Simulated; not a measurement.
## Angle-resolved view of the (110) face of zinc-blende GaP (10-atom slab)

Wanted: the bands by layer, the work function or ionisation potential, and valence spectra of the (110) face of zinc-blende GaP (10-atom slab).

Calculated with an electronic-structure code; DFT, PBEsol, plane-wave PAW, scalar-relativistic; PAW set soft_1.

## 1. The structure

The cell holds 10 atoms: 5 P and 5 Ga. Cell: a = 3.854 Å, b = 5.451 Å, c = 22.009 Å, α = 90.0°, β = 90.0°, γ = 90.0°. It derives from GaP. How the cell was made: stoichiometric; both faces alike; atomic planes: 5. Regions: L1, 2 atoms (1 Ga and 1 P); L2, 2 atoms (1 Ga and 1 P); L3, 2 atoms (1 Ga and 1 P); rest, 4 atoms (2 Ga and 2 P). Vacuum lies along c.

## 2. Relaxation

Levels and vacuum steps follow bond lengths, so the atoms are relaxed first. 2 atoms are held to stand for the bulk.

Contents of input.yaml:

```yaml
crystal:
  lattice:
    - [3.8544390642, 0.0, 0.0]
    - [0.0, 5.451, 0.0]
    - [0.0, 0.0, 22.0088781285]
  atoms:
    - { symbol: P, position: [0.5, 0.25, 0.681946533] }
    - { symbol: Ga, position: [0.0, 0.0, 0.663772049] }
    - { symbol: Ga, position: [0.5, 0.5, 0.587565551] }
    - { symbol: P, position: [0.0, 0.75, 0.587565551] }
    - { symbol: Ga, position: [0.0, 0.0, 0.5] }
    - { symbol: P, position: [0.5, 0.25, 0.5] }
    - { symbol: Ga, position: [0.5, 0.5, 0.412434449] }
    - { symbol: P, position: [0.0, 0.75, 0.412434449] }
    - { symbol: Ga, position: [0.0, 0.0, 0.336227951] }
    - { symbol: P, position: [0.5, 0.25, 0.318053467] }
kpoints:
  mp_grid: { grid: [6, 4, 1] }
scf:
  occupations: { method: fermi_dirac, width: 0.02 }
  n_extra_bands: 10
hamiltonian:
  xc: pbesol
  pseudopotentials: { kind: paw, paw: { folder: soft_1 }, xc_functional: pbe }
output:
  forces: true
  write_potential: true
  volumetric_format: []
relax:
  f_tol: 0.03
  max_steps: 45
  constraints: [{ sites: [4, 5] }]
```

Launch:

```
> dft run input.yaml --threads 4 --pin off --max-ram 11264MiB --backend cpu --events-out ev --progress --plain --runs-dir out
```

Numbers of over 12 decimals in the logs are rounded to 6 here.

What it wrote:

```text
scf.n_extra_bands = 10 over 45 filled bands (N_el = 90.0): the run solves 55 bands
Engine: dft, x86_64-unknown-linux-gnu
Pseudopotentials: kind: paw
Pseudopotential: P, paw, valence charge 5, recommended cutoff 420 eV (normal), soft_1/P.paw
Pseudopotential: Ga, paw, valence charge 13, recommended cutoff 420 eV (normal), soft_1/Ga.paw
Functional definition: PBEsol
  exchange = pbesol_x
  correlation = pbesol_c
Crystal: 10 atoms, lattice volume = 462.419 Å³
Basis set: ecut = 420 eV, 9043 PW (Γ), exchange–correlation on 54×80×300 points (8 copies of the dense FFT grid, shifted against one another)
Bands: 55, of which v1, the nominal top of the filled ones, is band 45 counted from 1 (44 counted from 0)
Symmetry: 4 space group operations
Space group: Pmm2 (ITA 25), of the structure as read, at distance tolerance 7.7e-5 Å
k-points: 12 of 24 (time reversal used)
Non-local potential: P, projectors of the file, l = 0: 2, l = 1: 2, l = 2: 1
Non-local potential: Ga, projectors of the file, l = 0: 2, l = 1: 2, l = 2: 3, l = 3: 1
PAW form: soft (Blöchl's): semilocal exchange-correlation on the pseudo side does not see the compensation charge
PAW frozen core: P, regenerated for the run's functional, and the local potential with it (the file was generated under x = pbe(κ = 0.804, μ = 0.219515), c = pbe(β = 0.066725))
PAW frozen core: Ga, regenerated for the run's functional, and the local potential with it (the file was generated under x = pbe(κ = 0.804, μ = 0.219515), c = pbe(β = 0.066725))
PAW one-centre angular grid: P, 110 points (default); XC on 64 Gauss nodes
PAW one-centre angular grid: Ga, 590 points (default); XC on 64 Gauss nodes
Initial density: superposition of atomic densities (neutral atoms: chi_scale 0, normalization atom)
Initial wavefunctions: pseudopotential atomic-orbital guess
Functional: x = pbesol(κ = 0.804, μ = 0.123457), c = pbesol(β = 0.046)
SCF iter   1: F=—  HF=-22418.772539 eV  |F-HF|=—  |Δ(HF+E_count)|=         —  Δρ=3.16e-2  dr2=6.42e0  ethr=3.10e-3  ⟨swp⟩=9.6  Hψ=3383  notcnv=0
preconditioner: auto → Resta (q_TF=auto, 2.077 Å⁻¹)  ε∞=2.6  [insulator: Δε(μ)=1.553 eV  Ē_g=13.016 eV  σ=0.020 eV  W_gap=1.00  n_scr=78 (ndim 8)  ℏωp=16.4 eV  f_vac=0.494  D(μ)=0.00/eV (n_scr^D=0)  ε∞_Penn≈2.6  vacuum switching on, ρ_ref=1.2e-2 e/Å³]
SCF iter   2: F=—  HF=-22417.082645 eV  |F-HF|=—  |Δ(HF+E_count)|=    1.69e0  Δρ=1.59e-2  dr2=8.99e-1  ethr=3.10e-3  ⟨swp⟩=3.0  Hψ=1419  notcnv=0  defer=46
SCF iter   3: F=—  HF=-22416.979070 eV  |F-HF|=—  |Δ(HF+E_count)|=   1.04e-1  Δρ=5.19e-3  dr2=2.13e-1  ethr=9.99e-4  ⟨swp⟩=3.0  Hψ=1283  notcnv=0  defer=46
SCF iter   4: F=—  HF=-22416.937742 eV  |F-HF|=—  |Δ(HF+E_count)|=   4.13e-2  Δρ=2.18e-3  dr2=4.30e-2  ethr=2.37e-4  ⟨swp⟩=3.7  Hψ=1456  notcnv=0  defer=44
SCF iter   5: F=—  HF=-22416.935903 eV  |F-HF|=—  |Δ(HF+E_count)|=   1.84e-3  Δρ=7.13e-4  dr2=4.80e-3  ethr=4.77e-5  ⟨swp⟩=3.8  Hψ=899  notcnv=0  defer=44
SCF iter   6: F=—  HF=-22416.935489 eV  |F-HF|=—  |Δ(HF+E_count)|=   4.13e-4  Δρ=2.68e-4  dr2=3.16e-4  ethr=5.34e-6  ⟨swp⟩=2.0  Hψ=1241  notcnv=0  defer=44
SCF iter   7: F=—  HF=-22416.935834 eV  |F-HF|=—  |Δ(HF+E_count)|=   3.45e-4  Δρ=9.25e-5  dr2=4.42e-5  ethr=3.51e-7  ⟨swp⟩=2.0  Hψ=1130  notcnv=0  defer=44
SCF iter   8: F=-22416.935881 eV  HF=-22416.935883 eV  |F-HF|=1.12e-6  |Δ(HF+E_count)|=   4.84e-5  Δρ=2.39e-5  dr2=2.73e-6  ethr=2.50e-8  ⟨swp⟩=13.0  Hψ=7251  notcnv=0
SCF 1 converged in 8 iterations: F = -22416.935881 eV  dr2 = 2.73e-6
  greatest PAW one-centre occupation: 0.995 electrons in one spin orbital (limit 2), on the Ga atom at site 1 (counted from 0), in its partial waves of l = 2
relax step   1: F+E_penalty+E_count = -22416.93588145 eV  Δ(F+E_penalty+E_count) = +0.000e0 eV  max|allowed force component| = 2.788e0 eV/Å  Δτ_max = 0.0000 Å  (8 SCF iters, dr2 threshold 2.25e-5 eV, accepted)
Initial density: handed on by an earlier stage of this run
Initial wavefunctions: those handed on with the density
iter 1 solved again at ethr=2.21e-4 eV; its pass at ethr=3.10e-3 eV (dr2=1.99e-1 eV) is discarded
SCF iter   1: F=—  HF=-22417.835475 eV  |F-HF|=—  |Δ(HF+E_count)|=         —  Δρ=9.45e-3  dr2=2.04e-1  ethr=2.21e-4  ⟨swp⟩=2.0  Hψ=2601  notcnv=0  defer=39
preconditioner: auto → Resta (q_TF=auto, 2.077 Å⁻¹)  ε∞=2.5  [insulator: Δε(μ)=1.134 eV  Ē_g=13.541 eV  σ=0.020 eV  W_gap=1.00  n_scr=78 (ndim 8)  ℏωp=16.4 eV  f_vac=0.515  D(μ)=0.00/eV (n_scr^D=0)  ε∞_Penn≈2.5  vacuum switching on, ρ_ref=1.3e-2 e/Å³]
SCF iter   2: F=—  HF=-22417.802462 eV  |F-HF|=—  |Δ(HF+E_count)|=   3.30e-2  Δρ=4.47e-3  dr2=5.24e-2  ethr=2.21e-4  ⟨swp⟩=3.5  Hψ=920  notcnv=0  defer=39
SCF iter   3: F=—  HF=-22417.800000 eV  |F-HF|=—  |Δ(HF+E_count)|=   2.46e-3  Δρ=1.81e-3  dr2=1.78e-2  ethr=5.83e-5  ⟨swp⟩=3.7  Hψ=959  notcnv=0  defer=43
SCF iter   4: F=—  HF=-22417.799357 eV  |F-HF|=—  |Δ(HF+E_count)|=   6.43e-4  Δρ=3.46e-4  dr2=1.12e-3  ethr=1.98e-5  ⟨swp⟩=3.2  Hψ=966  notcnv=0  defer=39
SCF iter   5: F=—  HF=-22417.799470 eV  |F-HF|=—  |Δ(HF+E_count)|=   1.13e-4  Δρ=1.20e-4  dr2=5.52e-5  ethr=1.25e-6  ⟨swp⟩=2.0  Hψ=968  notcnv=0  defer=39
SCF iter   6: F=-22417.799487 eV  HF=-22417.799499 eV  |F-HF|=1.19e-5  |Δ(HF+E_count)|=   2.85e-5  Δρ=3.95e-5  dr2=7.01e-6  ethr=6.14e-8  ⟨swp⟩=12.9  Hψ=7218  notcnv=0
SCF 2 converged in 6 iterations: F = -22417.799487 eV  dr2 = 7.01e-6
relax step   2: F+E_penalty+E_count = -22417.79948687 eV  Δ(F+E_penalty+E_count) = -8.636e-1 eV  max|allowed force component| = 8.998e-1 eV/Å  Δτ_max = 0.1947 Å  (6 SCF iters, dr2 threshold 1.00e-4 eV, accepted)
SCF iter   1: F=—  HF=-22417.970321 eV  |F-HF|=—  |Δ(HF+E_count)|=         —  Δρ=8.03e-3  dr2=1.63e-1  ethr=1.76e-3  ⟨swp⟩=5.4  Hψ=1700  notcnv=0  defer=15
preconditioner: auto → Resta (q_TF=auto, 2.077 Å⁻¹)  ε∞=2.5  [insulator: Δε(μ)=0.896 eV  Ē_g=13.568 eV  σ=0.020 eV  W_gap=1.00  n_scr=78 (ndim 8)  ℏωp=16.4 eV  f_vac=0.522  D(μ)=0.00/eV (n_scr^D=0)  ε∞_Penn≈2.5  vacuum switching on, ρ_ref=1.3e-2 e/Å³]
SCF iter   2: F=—  HF=-22417.943411 eV  |F-HF|=—  |Δ(HF+E_count)|=   2.69e-2  Δρ=3.66e-3  dr2=3.54e-2  ethr=1.81e-4  ⟨swp⟩=3.2  Hψ=1442  notcnv=0  defer=45
SCF iter   3: F=—  HF=-22417.943125 eV  |F-HF|=—  |Δ(HF+E_count)|=   2.86e-4  Δρ=1.51e-3  dr2=1.17e-2  ethr=3.94e-5  ⟨swp⟩=3.7  Hψ=894  notcnv=0  defer=45
SCF iter   4: F=—  HF=-22417.943467 eV  |F-HF|=—  |Δ(HF+E_count)|=   3.41e-4  Δρ=3.57e-4  dr2=1.18e-3  ethr=1.30e-5  ⟨swp⟩=3.2  Hψ=1009  notcnv=0  defer=45
SCF iter   5: F=—  HF=-22417.943673 eV  |F-HF|=—  |Δ(HF+E_count)|=   2.06e-4  Δρ=1.14e-4  dr2=5.34e-5  ethr=1.31e-6  ⟨swp⟩=2.0  Hψ=836  notcnv=0  defer=45
SCF iter   6: F=-22417.943679 eV  HF=-22417.943691 eV  |F-HF|=1.24e-5  |Δ(HF+E_count)|=   1.89e-5  Δρ=4.14e-5  dr2=7.96e-6  ethr=5.62e-8  ⟨swp⟩=12.9  Hψ=7333  notcnv=0
SCF 3 converged in 6 iterations: F = -22417.943679 eV  dr2 = 7.96e-6
relax step   3: F+E_penalty+E_count = -22417.94367908 eV  Δ(F+E_penalty+E_count) = -1.442e-1 eV  max|allowed force component| = 1.468e-1 eV/Å  Δτ_max = 0.1941 Å  (6 SCF iters, dr2 threshold 5.06e-5 eV, accepted)
SCF iter   1: F=—  HF=-22417.950896 eV  |F-HF|=—  |Δ(HF+E_count)|=         —  Δρ=2.08e-3  dr2=8.06e-3  ethr=1.27e-4  ⟨swp⟩=4.4  Hψ=1364  notcnv=0  defer=45
preconditioner: auto → Resta (q_TF=auto, 2.077 Å⁻¹)  ε∞=2.5  [insulator: Δε(μ)=0.882 eV  Ē_g=13.535 eV  σ=0.020 eV  W_gap=1.00  n_scr=78 (ndim 8)  ℏωp=16.4 eV  f_vac=0.519  D(μ)=0.00/eV (n_scr^D=0)  ε∞_Penn≈2.5  vacuum switching on, ρ_ref=1.3e-2 e/Å³]
SCF iter   2: F=—  HF=-22417.949698 eV  |F-HF|=—  |Δ(HF+E_count)|=   1.20e-3  Δρ=1.02e-3  dr2=1.79e-3  ethr=8.95e-6  ⟨swp⟩=2.2  Hψ=1000  notcnv=0  defer=45
SCF iter   3: F=—  HF=-22417.949573 eV  |F-HF|=—  |Δ(HF+E_count)|=   1.25e-4  Δρ=9.69e-5  dr2=4.48e-5  ethr=1.99e-6  ⟨swp⟩=3.0  Hψ=1177  notcnv=0  defer=45
SCF iter   4: F=—  HF=-22417.949482 eV  |F-HF|=—  |Δ(HF+E_count)|=   9.13e-5  Δρ=3.97e-5  dr2=1.83e-5  ethr=4.98e-8  ⟨swp⟩=2.0  Hψ=1139  notcnv=0  defer=45
SCF iter   5: F=—  HF=-22417.949478 eV  |F-HF|=—  |Δ(HF+E_count)|=   3.91e-6  Δρ=1.32e-5  dr2=3.17e-6  ethr=2.03e-8  ⟨swp⟩=2.0  Hψ=1131  notcnv=0  defer=45
SCF iter   6: F=-22417.949478 eV  HF=-22417.949478 eV  |F-HF|=7.64e-8  |Δ(HF+E_count)|=   2.28e-7  Δρ=5.70e-6  dr2=1.46e-7  ethr=1.50e-9  ⟨swp⟩=11.7  Hψ=5552  notcnv=0
SCF 4 converged in 6 iterations: F = -22417.949478 eV  dr2 = 1.46e-7
  Residual-converged pass: ⟨swp⟩=1.0  Hψ=708  notcnv=0  max |occ|·‖R‖ = 7.0e-9 eV (tolerance 1.0e-8 eV)  dr2=1.46e-7  dr2_onsite=1.01e-7  max |Δocc| = 4.0e-20
relax step   4: F+E_penalty+E_count = -22417.94947753 eV  Δ(F+E_penalty+E_count) = -5.798e-3 eV  max|allowed force component| = 3.038e-2 eV/Å  Δτ_max = 0.0301 Å  (6 SCF iters, dr2 threshold 1.35e-6 eV, accepted)
SCF iter   1: F=—  HF=-22417.949865 eV  |F-HF|=—  |Δ(HF+E_count)|=         —  Δρ=3.76e-4  dr2=2.40e-4  ethr=2.40e-6  ⟨swp⟩=4.1  Hψ=1774  notcnv=0  defer=45
preconditioner: auto → Resta (q_TF=auto, 2.077 Å⁻¹)  ε∞=2.5  [insulator: Δε(μ)=0.887 eV  Ē_g=13.535 eV  σ=0.020 eV  W_gap=1.00  n_scr=78 (ndim 8)  ℏωp=16.4 eV  f_vac=0.519  D(μ)=0.00/eV (n_scr^D=0)  ε∞_Penn≈2.5  vacuum switching on, ρ_ref=1.3e-2 e/Å³]
SCF iter   2: F=—  HF=-22417.949823 eV  |F-HF|=—  |Δ(HF+E_count)|=   4.23e-5  Δρ=1.79e-4  dr2=4.95e-5  ethr=2.67e-7  ⟨swp⟩=1.4  Hψ=929  notcnv=0  defer=45
SCF iter   3: F=—  HF=-22417.949728 eV  |F-HF|=—  |Δ(HF+E_count)|=   9.49e-5  Δρ=3.19e-5  dr2=1.62e-5  ethr=5.50e-8  ⟨swp⟩=3.0  Hψ=1203  notcnv=0  defer=45
SCF iter   4: F=—  HF=-22417.949726 eV  |F-HF|=—  |Δ(HF+E_count)|=   1.73e-6  Δρ=1.19e-5  dr2=2.16e-6  ethr=1.80e-8  ⟨swp⟩=2.1  Hψ=1029  notcnv=0  defer=45
SCF iter   5: F=-22417.949726 eV  HF=-22417.949726 eV  |F-HF|=4.80e-8  |Δ(HF+E_count)|=   1.03e-7  Δρ=3.84e-6  dr2=7.90e-8  ethr=1.11e-10  ⟨swp⟩=9.3  Hψ=5389  notcnv=0
SCF 5 converged in 5 iterations: F = -22417.949726 eV  dr2 = 7.90e-8
  greatest PAW one-centre occupation: 0.995 electrons in one spin orbital (limit 2), on the Ga atom at site 8 (counted from 0), in its partial waves of l = 2
relax step   5: F+E_penalty+E_count = -22417.94972632 eV  Δ(F+E_penalty+E_count) = -2.488e-4 eV  max|allowed force component| = 2.263e-3 eV/Å  Δτ_max = 0.0057 Å  (5 SCF iters, accepted)
NSCF: frozen V_eff on 12 k-points
the band table was solved once a step of the walk had ended and its energy, with any forces and stress, was formed, with the checks that follow a solve (3894 applications of the Hamiltonian). They found nothing against the state; the energy, forces and stress were not computed again (output.eigenvalues in the input reference)
WARN: The output density's exchange-correlation potential varies sharply where the density is thin. Do not read a vacuum level from v_tot or v_xc, or from such a field of the output density. On a cell that repeats whose density bears no net charge and no dipole along the vacuum's axis use v_es (v_loc + v_h of the components); under efield.dipole_correction with no amplitude use v_es + v_field, which holds any externa [...]
SCF converged after 5 iterations
Free energy (F): -22417.949726 eV
Harris-Foulkes:  -22417.949726 eV  (|F-HF|=4.80e-8)
Internal energy: -22417.949726 eV  (E = F + TS)
E sigma→0 (E₀):  -22417.949726 eV
Fermi energy:    0.449841 eV
--- Per-component energies (eV) ---
  E_band       = -915.933887
  E_kinetic    = 897.662593
  E_local      = -52581.598850  (includes V_loc(G=0)·N_el)
  E_nonlocal   = -299.144256
  E_hartree    = 26858.365008
  E_xc         = -672.386898
  E_vxc        = -581.934645  (∫ρ·V_xc dr)
  E_paw        = -12473.033467  (= ΣΔE_a)
  E_vpaw       = -2067.657491  (= ΣTr[D̂ρ^β])
  E_aug_tail   = -0.001031  (compensation charges beyond the density's cutoff)
  E_ewald      = 15847.641799
  E_core_change = 4.545376  (= ΣΔE_core)
  E_smearing   = -0.000000  (= −TS)
  E_closure    = -0.000000  (closes the sum)
  Σ components = -22417.949726   (vs F -22417.949726, Δ=0.00e0)
--- Forces (eV/Å), atoms counted from 1 ---
  atom   1  P      0.00000000     0.00028169     0.00226314
  atom   2  Ga     0.00000000    -0.00150653    -0.00199475
  atom   3  Ga     0.00000000     0.00174788    -0.00017205
  atom   4  P     -0.00000000     0.00151381     0.00011766
  atom   5  Ga    -0.00000000    -0.12454203    -0.00000000
  atom   6  P     -0.00000000     0.12022092    -0.00000000
  atom   7  Ga     0.00000000     0.00174788     0.00017205
  atom   8  P     -0.00000000     0.00151381    -0.00011766
  atom   9  Ga     0.00000000    -0.00150653     0.00199475
  atom  10  P      0.00000000     0.00028169    -0.00226314
  max |Σ_I F_I| component: 2.47e-4 eV/Å
--- Band table (eV; the first three rows and the last of 12) ---
  k-point 0: bands = [... 41 lower, -0.4808, -0.3629, -0.3130, 0.0062, 1.6533, 1.8301, 2.1361, 2.5584, ... 6 higher]
  k-point 1: bands = [... 41 lower, -0.7514, -0.5742, -0.5379, -0.3006, 1.6259, 2.1287, 2.2752, 2.3743, ... 6 higher]
  k-point 2: bands = [... 41 lower, -1.0862, -0.9406, -0.7533, -0.7366, 1.6782, 1.7962, 2.0179, 2.6261, ... 6 higher]
  k-point 11: bands = [... 41 lower, -1.7423, -1.4131, -0.7165, -0.5366, 1.3557, 2.4866, 2.7422, 3.1802, ... 6 higher]
--- Relaxed structure (5 steps of the walk, 5 accepted, 0 SCFs on fresh bases) ---
  F+E_penalty+E_count = -22417.94972632 eV   max|allowed force component| = 2.263e-3 eV/Å
  atoms:
    - { symbol: P, position: [0.5, 0.275452, 0.683476] }
    - { symbol: Ga, position: [2.746676939135219e-18, 0.068077, 0.655107] }
    - { symbol: Ga, position: [0.5, 0.492891, 0.590083] }
    - { symbol: P, position: [1.9019557752904223e-19, 0.743091, 0.586966] }
    - { symbol: Ga, position: [0.0, 0.0, 0.500000] }
    - { symbol: P, position: [0.5, 0.25, 0.500000] }
    - { symbol: Ga, position: [0.5, 0.492891, 0.409917] }
    - { symbol: P, position: [-1.901955775290525e-19, 0.743091, 0.413034] }
    - { symbol: Ga, position: [-2.746676939135225e-18, 0.068077, 0.344893] }
    - { symbol: P, position: [0.5, 0.275452, 0.316524] }
```

The job ended after 83 s (4 threads of Intel Xeon at 2.50GHz (Skylake/Cascade Lake), shared host; peak memory 0.94 GiB).

Relaxation path:

```tsv
step	energy less that of the first step (eV)	largest force component (eV/Å)
1	0.0000	2.7879
2	-0.8636	0.8998
3	-1.0078	0.1468
4	-1.0136	0.0304
5	-1.0138	0.0023
```

Forces are held to the 4 operations that the run works with; a distortion that breaks them can't arise in this run.

The atoms that moved most (Å):

```tsv
atom	dx	dy	dz	length
Ga2	0.000	0.371	-0.191	0.417
Ga9	0.000	0.371	0.191	0.417
P1	0.000	0.139	0.034	0.143
P10	0.000	0.139	-0.034	0.143
Ga3	0.000	-0.039	0.055	0.068
Ga7	0.000	-0.039	-0.055	0.068
P8	0.000	-0.038	0.013	0.040
P4	0.000	-0.038	-0.013	0.040
```

A gap read on the k-mesh alone can miss the band edges.

This step gave:

```
free energy                                                         : -22417.9497 eV
Fermi energy                                                        : 0.4498 eV
symmetry operations                                                 : 4
gap on the k-mesh                                                   : 0.8872 eV
ionisation potential, upper face                                    : 5.361 eV
upper vacuum level less the lowest empty level (Kohn–Sham affinity) : 4.473 eV
ionisation potential, lower face                                    : 5.361 eV
```

The relaxation ends 101 meV an atom lower, with a largest force component of 0.0023 eV/Å on the free atoms.

## 3. Layer-resolved bands, DOS and potential

This is the main run. States are solved along the surface zone's path and weighed by where they lie along the normal, since photoemission sees the top layers.

Contents of input.yaml:

```yaml
crystal:
  lattice:
    - [3.8544390642, 0.0, 0.0]
    - [0.0, 5.451, 0.0]
    - [0.0, 0.0, 22.0088781285]
  atoms:
    - { symbol: P, position: [0.5, 0.2754522825, 0.6834756949] }
    - { symbol: Ga, position: [0.0, 0.0680767728, 0.6551066089] }
    - { symbol: Ga, position: [0.5, 0.4928911189, 0.5900833238] }
    - { symbol: P, position: [0.0, 0.743091403, 0.5869655065] }
    - { symbol: Ga, position: [0.0, 0.0, 0.5] }
    - { symbol: P, position: [0.5, 0.25, 0.5] }
    - { symbol: Ga, position: [0.5, 0.4928911189, 0.4099166762] }
    - { symbol: P, position: [0.0, 0.743091403, 0.4130344935] }
    - { symbol: Ga, position: [0.0, 0.0680767728, 0.3448933911] }
    - { symbol: P, position: [0.5, 0.2754522825, 0.3165243051] }
kpoints:
  mp_grid: { grid: [8, 6, 1] }
scf:
  occupations: { method: fermi_dirac, width: 0.02 }
  n_extra_bands: 14
hamiltonian:
  xc: pbesol
  pseudopotentials: { kind: paw, paw: { folder: soft_1 }, xc_functional: pbe }
output:
  forces: true
  write_potential: true
  volumetric_format: []
  dos:
    projected: true
    de: 0.05
    e_range: [-30, 12]
    method: { smearing: { sigma: 0.12, scheme: gaussian } }
  eigenstates:
    kpoints:
      - [0.5, 0.0, 0.0]
      - [0.46428571, 0.0, 0.0]
      - [0.42857143, 0.0, 0.0]
      - [0.39285714, 0.0, 0.0]
      - [0.35714286, 0.0, 0.0]
      - [0.32142857, 0.0, 0.0]
      # [... 40 more points ...]
      - [0.5, 0.1, 0.0]
      - [0.5, 0.05, 0.0]
    e_range: [-8.0, 6.0]
    unfold:
      supercell_matrix: [[1, 0, 0], [0, 1, 0], [0, 0, 1]]
      layers:
        axis: 3
        edges: [0.13478, 0.431391, 0.431491, 0.570968, 0.571068, 0.865219]
```

What it wrote:

```text
[...]
Crystal: 10 atoms, lattice volume = 462.419 Å³
Basis set: ecut = 420 eV, 9043 PW (Γ), exchange–correlation on 54×80×300 points (8 copies of the dense FFT grid, shifted against one another)
Bands: 59, of which v1, the nominal top of the filled ones, is band 45 counted from 1 (44 counted from 0)
Symmetry: 4 space group operations
[...]
k-points: 20 of 48 (time reversal used)
[...]
SCF iter   1: F=—  HF=-22419.608808 eV  |F-HF|=—  |Δ(HF+E_count)|=         —  Δρ=3.07e-2  dr2=5.67e0  ethr=3.10e-3  ⟨swp⟩=8.8  Hψ=5815  notcnv=0  defer=19
[...]
SCF iter  10: F=-22417.964688 eV  HF=-22417.964688 eV  |F-HF|=3.79e-9  |Δ(HF+E_count)|=   2.56e-7  Δρ=2.28e-6  dr2=2.49e-8  ethr=1.11e-10  ⟨swp⟩=22.4  Hψ=12168  notcnv=0
SCF 1 converged in 10 iterations: F = -22417.964688 eV  dr2 = 2.49e-8
[...]
NSCF: frozen V_eff on 48 k-points
[...]
SCF converged after 10 iterations
Free energy (F): -22417.964688 eV
[...]
Internal energy: -22417.964688 eV  (E = F + TS)
E sigma→0 (E₀):  -22417.964688 eV
Fermi energy:    0.447351 eV
[...]
--- Forces (eV/Å), atoms counted from 1 ---
  atom   1  P      0.00000000     0.00247883     0.00443228
  atom   2  Ga     0.00000000    -0.00315311    -0.00191811
  atom   3  Ga    -0.00000000     0.00127482     0.00104628
  atom   4  P     -0.00000000     0.00254576    -0.00027799
  atom   5  Ga    -0.00000000    -0.12552996    -0.00000000
  atom   6  P     -0.00000000     0.11924645    -0.00000000
  atom   7  Ga    -0.00000000     0.00127482    -0.00104628
  atom   8  P     -0.00000000     0.00254576     0.00027799
  atom   9  Ga     0.00000000    -0.00315311     0.00191811
  atom  10  P      0.00000000     0.00247883    -0.00443228
  max |Σ_I F_I| component: 9.10e-6 eV/Å
--- Band table (eV; the first three rows and the last of 20) ---
  k-point 0: bands = [... 41 lower, -0.4828, -0.3653, -0.3160, 0.0030, 1.6516, 1.8286, 2.1347, 2.5564, ... 10 higher]
  k-point 1: bands = [... 41 lower, -0.6465, -0.4371, -0.3402, -0.2652, 1.6572, 2.1682, 2.1690, 2.5202, ... 10 higher]
  k-point 2: bands = [... 41 lower, -0.8421, -0.7529, -0.7398, -0.3990, 1.5847, 1.9370, 2.2982, 2.4348, ... 10 higher]
  k-point 19: bands = [... 41 lower, -1.7444, -1.4149, -0.7185, -0.5387, 1.3541, 2.4852, 2.7399, 3.1782, ... 10 higher]
```

The job ended after 1.8 min (4 threads; peak memory 1.6 GiB; 5.6 min of CPU time).

In the SCF lines HF is the Harris–Foulkes energy and dr2 the Hartree energy of the density residual, in eV; the loop may stop once dr2 is under the threshold and the program's other checks hold. Hψ counts applications of the Hamiltonian.

Numbers from this step:

* free energy: -22417.9647 eV
* Fermi energy: 0.4474 eV
* gap on the k-mesh: 0.8887 eV
* zero of energy: valence-band maximum
* share of occupied states in no projected shell: 0.0032 of the occupied states in the window
* ionisation potential, upper face: 5.365 eV
* upper vacuum level less the lowest empty level (Kohn–Sham affinity): 4.476 eV
* ionisation potential, lower face: 5.365 eV

[end of part 1 of 3]

[Logs are printed without paths, hosts, clocks, repeated set-up lines and the standing remarks that a program may print on its own settings, such as how far it seeks lower states.]

[Hosts, paths, dates, database ids (printed as entryN), source tags and the programs' standing remarks are cut or masked in the printed files.]

[Maps of the electrostatic potential energy from the program leave out the sawtooth potential of an applied field or a dipole correction, so their vacuum need not be flat; work functions include it.]
